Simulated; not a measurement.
Rows from a G0W0 calculation on MoS2 (2H monolayer) (G0W0 on PBE, plane waves, PAW; 9×9×1 mesh, 412 empty bands, screening to 80 eV), in eV. Spin-orbit coupling is left out.

```
row      Σx     Σc     Vxc     Z
  A  -19.26   0.40  -18.86  0.72
  B  -19.92   2.74  -16.87  0.69
  C  -12.65  -4.37  -17.78  0.72
  D  -16.21  -3.61  -20.58  0.72
```

**Question.** Which rows are filled states and which are empty ones, and how can one tell?

Filled: A and B. Empty: C and D. The sign of Σc tells: for a filled state bare exchange, which holds its interaction with itself, lies below Vxc (Σx − Vxc is -0.4 eV or lower here) and screening gives part back as a positive Σc. For an empty state Σx lies above Vxc (+4.4 eV or more) and the Coulomb hole leaves Σc negative.

Cost of the run (G0W0, PBE, MoS2, 3 atoms, k-mesh 9×9×1, cutoff 420 eV, 412 empty bands, screening cutoff 80 eV, contour deformation): 31 s of wall time on 1 × NVIDIA H100 80GB HBM3 (shared by up to 3 runs) with 3 threads of AMD EPYC 7R13 (Zen 3), shared host.

[Paths, hosts, dates, memory and timing lines, banners, echoed tables and standing remarks are left out of the program output.]

[Logs are printed without paths, hosts, clocks, repeated set-up lines and the standing remarks that a program may print on its own settings, such as how far it seeks lower states.]

[Runs of the session that timed out or met a known fault of the program may be left out.]

[Cells called generated may have been cut or substituted from an entry of the Crystallography Open Database or the Materials Project.]

[Hosts, paths, dates, database ids (printed as entryN), source tags and the programs' standing remarks are cut or masked in the printed files.]
